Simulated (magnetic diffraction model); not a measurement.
**NdVAsAu below its ordering temperature**

Space group Pnma (no. 62), a = 19.9390 Å, b = 4.0620 Å, c = 4.0590 Å.

```csv
site,atom,x,y,z
4c,Au,0.7472,1/4,0.7760
4c,Nd,0.8832,3/4,0.7633
4c,As,0.9969,3/4,0.3009
4c,V,0.8402,1/4,0.2619
```

This is a made-up structure (elements placed in a structure type, unrelaxed), so the numbers test the method and describe no known phase.

Only Nd is taken to order (form factors of Nd3+); orders and moment sizes are assumed, and not adapted to the symmetry. Radiation: neutrons of λ = 2.567 Å, 5° to 60°; isotropic B of 0.46 Å² (Au), 0.55 Å² (Nd), 0.58 Å² (As) and 0.72 Å² (V). The intensities are simulated: I ∝ L Σ (|F_N|² + |F_M⊥|²) for unpolarised neutrons, with F_M = 2.695 fm/μB × Σ f(s) S exp(2πi Q·r) exp(−B s²) at Q = H ± k (one set where k and −k are equivalent), only the part normal to Q counting and L = 1/(sin²θ cos θ). For collinear order S is the moment m, which repeats by lattice and centring translations R with the sign exp(−2πi k·R). Form factors are spin-only for 3d ions and dipole or tabulated for f ions, scattering lengths are Sears's of 1992, and absorption is left out. A label names one of the reflections at its angle. The strongest nuclear line in the range is 100, and lines under 0.2 are left out.

Above the ordering temperature:

```tsv
2θ (°)	index	I
29.84	(4 0 0)	56.4
37.65	(1 0 1)	3.9
39.90	(2 1 0)	100.0
39.93	(2 0 1)	76.5
43.49	(3 0 1)	6.8
45.44	(6 0 0)	7.8
48.11	(4 1 0)	1.6
48.13	(4 0 1)	1.7
53.11	(0 1 1)	35.2
53.64	(5 0 1)	6.0
53.70	(1 1 1)	1.3
55.45	(2 1 1)	7.9
58.28	(3 1 1)	3.8
59.87	(6 1 0)	23.4
59.89	(6 0 1)	54.4
```

Below it (cell unchanged):

```
2θ (°)      I
 14.79    1.5
 29.84   87.8
 37.65    4.1
 39.90  105.2
 39.93  112.5
 43.49    6.9
 45.44    9.1
 48.11    2.0
 48.13    2.8
 53.11   45.5
 53.64    6.1
 53.70    1.3
 55.45    8.1
 58.28    3.9
 59.87   32.3
 59.89   69.1
```

**Question.** Find the propagation vector, then choose among these models:
A. collinear moments along [010], 2 μB on Nd; signs + at (0.8832, 3/4, 0.7633), + at (0.6168, 1/4, 0.2633), − at (0.3832, 3/4, 0.7367), + at (0.1168, 1/4, 0.2367)
B. collinear moments along [010], 2 μB on Nd; signs + at (0.8832, 3/4, 0.7633), + at (0.6168, 1/4, 0.2633), + at (0.3832, 3/4, 0.7367), + at (0.1168, 1/4, 0.2367)
C. collinear moments along [001], 2 μB on Nd; signs + at (0.8832, 3/4, 0.7633), + at (0.6168, 1/4, 0.2633), − at (0.3832, 3/4, 0.7367), + at (0.1168, 1/4, 0.2367)
D. collinear moments along [001], 2 μB on Nd; signs + at (0.8832, 3/4, 0.7633), + at (0.6168, 1/4, 0.2633), + at (0.3832, 3/4, 0.7367), + at (0.1168, 1/4, 0.2367)

No line moves, and magnetic intensity falls on nuclear lines such as the one at 39.93°, so the magnetic cell equals the chemical primitive cell: k = 0.

Magnetic intensity, observed (below minus above) and for each model:

| 2θ (°) | index | observed | A | B | C | D |
| --- | --- | --- | --- | --- | --- | --- |
| 7.38 | (1 0 0) | <0.2 | 134.5 | <0.2 | 134.5 | <0.2 |
| 14.79 | (2 0 0) | 1.4 | 33.5 | 1.4 | 33.5 | 1.4 |
| 22.27 | (3 0 0) | <0.2 | 14.7 | <0.2 | 14.7 | <0.2 |
| 29.84 | (4 0 0) | 31.4 | 8.2 | 31.4 | 8.2 | 31.4 |
| 39.90 | (2 1 0) | 5.2 | 1.3 | 5.2 | 9.2 | 36.2 |
| 39.93 | (2 0 1) | 35.9 | 9.2 | 35.9 | 1.3 | 5.1 |
| 59.87 | (6 1 0) | 8.9 | 2.5 | 8.9 | 4.1 | 14.9 |
| 59.89 | (6 0 1) | 14.8 | 4.1 | 14.8 | 2.5 | 8.8 |

Model B matches.

The absence at (1 0 0) is telling: the sublattices cancel there.

The structure used: k = (0 0 0), collinear moments along [010], 2 μB on Nd; signs + at (0.8832, 3/4, 0.7633), + at (0.6168, 1/4, 0.2633), + at (0.3832, 3/4, 0.7367), + at (0.1168, 1/4, 0.2367).

[Logs are printed without paths, hosts, clocks, repeated set-up lines and the standing remarks that a program may print on its own settings, such as how far it seeks lower states.]
